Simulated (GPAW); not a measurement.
# Work function of 2H-VS2 monolayer at several levels, part 2 of 2

How far do functional and basis move the work function of 2H-VS2 monolayer?

GPAW 26.7.0; GPAW, PAW setups; layer in a repeated cell with vacuum, relaxation of atoms and in-plane cell (the session's first sound run).

So far, upper work function (eV): step 3 (plane waves, PBE) 5.95; step 5 (RPBE) 5.84; step 6 (LDA) 6.25; step 7 (revPBE) 5.84; step 8 (GPAW, PAW setups) 6.27.

## (9) Real-space grid: mode = "fd"

Level of this step: GPAW, PAW setups; slab in vacuum (GPAW).

A real-space grid is a second complete basis, so it checks the plane-wave result.

run.py reads:

```python
import json
import numpy as np
from ase import Atoms
from gpaw import GPAW

slab = Atoms(
    ['S', 'V', 'S'],
    positions=[
        [-0.00000, 1.83924, 9.00000],
        [-0.00000, 0.00000, 10.49481],
        [-0.00000, 1.83924, 11.98960]],
    cell=[[3.18565, -0.0, 0.0], [-1.59282, 2.75885, 0.0], [0.0, 0.0, 20.9896]],
    pbc=[True, True, False],
    magmoms=[0.0, 1.0, 0.0])

slab.calc = GPAW(mode='fd', h=0.18, xc='PBE', kpts={'size': (12, 12, 1), 'gamma': True},
                 occupations={'name': 'fermi-dirac', 'width': 0.05}, nbands='160%',
                 convergence={'density': 1e-05}, maxiter=200,
                 poissonsolver={'dipolelayer': 'xy'},
                 symmetry={'tolerance': 1e-3}, txt='slab.txt')
result = {}
energy = slab.get_potential_energy()
fermi = slab.calc.get_fermi_level()
v = slab.calc.get_electrostatic_potential().mean((0, 1)) - fermi
n = slab.calc.get_pseudo_density().mean((0, 1))
L = slab.cell[2, 2]
z = np.arange(len(v)) * L / len(v)
low, high = slab.positions[:, 2].min(), slab.positions[:, 2].max()
below, above = np.interp([low - 6.8, high + 6.8], z, v)
slopes = [np.interp(x, z, np.gradient(v, z)) for x in (low - 6.8, high + 6.8)]
eps = np.array([[slab.calc.get_eigenvalues(k, s) for k in range(len(slab.calc.get_ibz_k_points()))]
                for s in range(slab.calc.get_number_of_spins())]) - fermi
top, bottom = eps[eps < 0].max(), eps[eps > 0].min()
dipole = slab.get_dipole_moment()[2]
print(f'energy {energy:.4f} eV, Fermi level {fermi:.4f} eV, dipole {dipole:.5f} e A')
print(f'potential 6.8 A off the faces, from the Fermi level: lower {below:.4f} eV, upper {above:.4f} eV')
print(f'slope of the potential there: lower {slopes[0]:.5f}, upper {slopes[1]:.5f} eV/A')
print(f'nearest levels on the mesh: {top:.4f} and {bottom:.4f} eV')
print('magnetic moment', round(slab.get_magnetic_moment(), 3))
result.update(energy=energy, fermi=fermi, dipole=dipole, below=below, above=above, slopes=slopes, edges=[top, bottom],
              z=z.tolist(), v=v.tolist(), n=n.tolist(), positions=slab.positions.tolist(),
              forces=slab.get_forces(apply_constraint=False).tolist(), moments=slab.get_magnetic_moments().tolist())
json.dump(result, open('result.json', 'w'))
```

Started as:

```sh
$ OMP_NUM_THREADS=1 OPENBLAS_NUM_THREADS=1 python run.py
```

The log of the run:

```text
energy -19.2687 eV, Fermi level -5.9506 eV, dipole 0.00007 e A
potential 6.8 A off the faces, from the Fermi level: lower 5.9511 eV, upper 5.9501 eV
slope of the potential there: lower -0.00000, upper 0.00000 eV/A
nearest levels on the mesh: -0.0329 and 0.0147 eV
magnetic moment 0.955
```

Elapsed: 2.4 min, on 1 thread of AMD EPYC 9R14 (Zen 4), shared host; peak memory 0.65 GiB.

This step gave:

* dipole along the normal: 7.13e-5 e·Å
* levels nearest the Fermi level on the mesh: -0.03285, 0.01468 eV from the Fermi level
* upper work function: 5.950 eV
* lower work function: 5.951 eV
* site moments: -0.03552, 0.8678, -0.03552 μB
* sum of the site moments: 0.7968 μB

The electrostatic potential energy of an electron (without an applied field's), less the Fermi level, planar mean by z:

| z (Å) | electrostatic potential energy of an electron (without an applied field's), less the Fermi level, planar mean (eV) |
| --- | --- |
| 0 | 5.95 |
| 1 | 5.95 |
| 2 | 5.95 |
| 3 | 5.95 |
| 4 | 5.95 |
| 5 | 5.95 |
| 6 | 5.95 |
| 7 | 5.86 |
| 8 | 3.74 |
| 9 | -18.2 |
| 10 | -7.41 |
| 11 | -7.23 |
| 12 | -18.2 |
| 13 | 3.81 |
| 14 | 5.86 |
| 15 | 5.95 |
| 16 | 5.95 |
| 17 | 5.95 |
| 18 | 5.95 |
| 19 | 5.95 |
| 20 | 5.95 |

The upper face's work function is 5.950 eV, against 5.950 eV in the first plane-wave PBE run at this geometry.

## (10) Atomic orbitals: mode = "lcao"

Atom-centred orbitals end a few angstrom from the surface, which tests how much the density's tail matters.

Edit run.py of step 9 so:

```diff
@@ -15,4 +15,4 @@
 
-slab.calc = GPAW(mode='fd', h=0.18, xc='PBE', kpts={'size': (12, 12, 1), 'gamma': True},
-                 occupations={'name': 'fermi-dirac', 'width': 0.05}, nbands='160%',
+slab.calc = GPAW(mode='lcao', basis='dzp', h=0.18, xc='PBE', kpts={'size': (12, 12, 1), 'gamma': True},
+                 occupations={'name': 'fermi-dirac', 'width': 0.05}, nbands='120%',
                  convergence={'density': 1e-05}, maxiter=200,
```

The log of the run:

```text
energy -18.5159 eV, Fermi level -5.9472 eV, dipole 0.00007 e A
potential 6.8 A off the faces, from the Fermi level: lower 5.9477 eV, upper 5.9467 eV
slope of the potential there: lower -0.00000, upper -0.00000 eV/A
nearest levels on the mesh: -0.1077 and 0.0028 eV
magnetic moment 0.934
```

The job ended after 3 min (1 thread; peak memory 0.28 GiB).

This step gave:

```yaml
dipole_along_the_normal: 7.12e-5 e·Å
levels_nearest_the_fermi_level_on_the_mesh: -0.1077, 0.002765 eV from the Fermi level
upper_work_function: 5.947 eV
lower_work_function: 5.948 eV
site_moments: -0.03680, 0.8556, -0.03680 μB
sum_of_the_site_moments: 0.7820 μB
```

The upper face's work function is 5.947 eV, against 5.950 eV in the first plane-wave PBE run at this geometry.

## (11) Cost and result by level

Times are for 1 thread of AMD EPYC 9R14 (Zen 4), shared host. Results by setting:

| no. | run | upper work function (eV) | lower work function (eV) | time | memory (GiB) |
| --- | --- | --- | --- | --- | --- |
| 1 | pw | 5.950 | 5.951 | 29 s | 0.24 |
| 2 | optPBE vdW | 6.155 | 6.156 | 37 s | 0.36 |
| 3 | RPBE | 5.843 | 5.844 | 27 s | 0.24 |
| 4 | LDA | 6.253 | 6.254 | 26 s | 0.23 |
| 5 | revPBE | 5.843 | 5.844 | 27 s | 0.24 |
| 6 | vdW DF2 | 6.270 | 6.271 | 37 s | 0.36 |
| 7 | fd | 5.950 | 5.951 | 2.4 min | 0.65 |
| 8 | lcao | 5.947 | 5.948 | 3 min | 0.28 |

## (12) Side by side

Results and costs are gathered.

This step: comparison of work functions, dipole and cost (GPAW 26.7.0).

Ladder, by row:

| step | code | work function, upper (eV) | work function, lower (eV) | dipole (e Å) | wall time (s) | peak memory (GiB) | threads |
| --- | --- | --- | --- | --- | --- | --- | --- |
| pw | GPAW | 5.95 | 5.951 | 7.51e-5 | 28.64 | 0.24 | 1 |
| optPBE-vdW | GPAW | 6.155 | 6.156 | 7.54e-5 | 36.58 | 0.36 | 1 |
| RPBE | GPAW | 5.843 | 5.844 | 7.49e-5 | 27.45 | 0.24 | 1 |
| LDA | GPAW | 6.253 | 6.254 | 7.61e-5 | 26.21 | 0.23 | 1 |
| revPBE | GPAW | 5.843 | 5.844 | 7.50e-5 | 26.82 | 0.24 | 1 |
| vdW-DF2 | GPAW | 6.27 | 6.271 | 7.54e-5 | 36.95 | 0.36 | 1 |
| fd | GPAW | 5.95 | 5.951 | 7.13e-5 | 146.9 | 0.65 | 1 |
| lcao | GPAW | 5.947 | 5.948 | 7.12e-5 | 182.8 | 0.28 | 1 |

## (13) Results

```yaml
work_function_both_faces: 5.95 eV
dipole_along_the_normal: 7.5e-5 e Å, near the numerical noise
```

In words: With plane waves and PBE the work function is 5.95 eV on the upper face and 5.95 eV on the lower. Over the sound runs of the table the upper face's work function spans 5.843 (RPBE) to 6.270 eV (vdW-DF2). One magnetic start was tried; another order may lie lower. The layer's cell and atoms come from the relaxation; spin-orbit coupling and temperature are left out.

[Logs are printed without paths, hosts, clocks, repeated set-up lines and the standing remarks that a program may print on its own settings, such as how far it seeks lower states.]

[Hosts, paths, dates, database ids (printed as entryN), source tags and the programs' standing remarks are cut or masked in the printed files.]
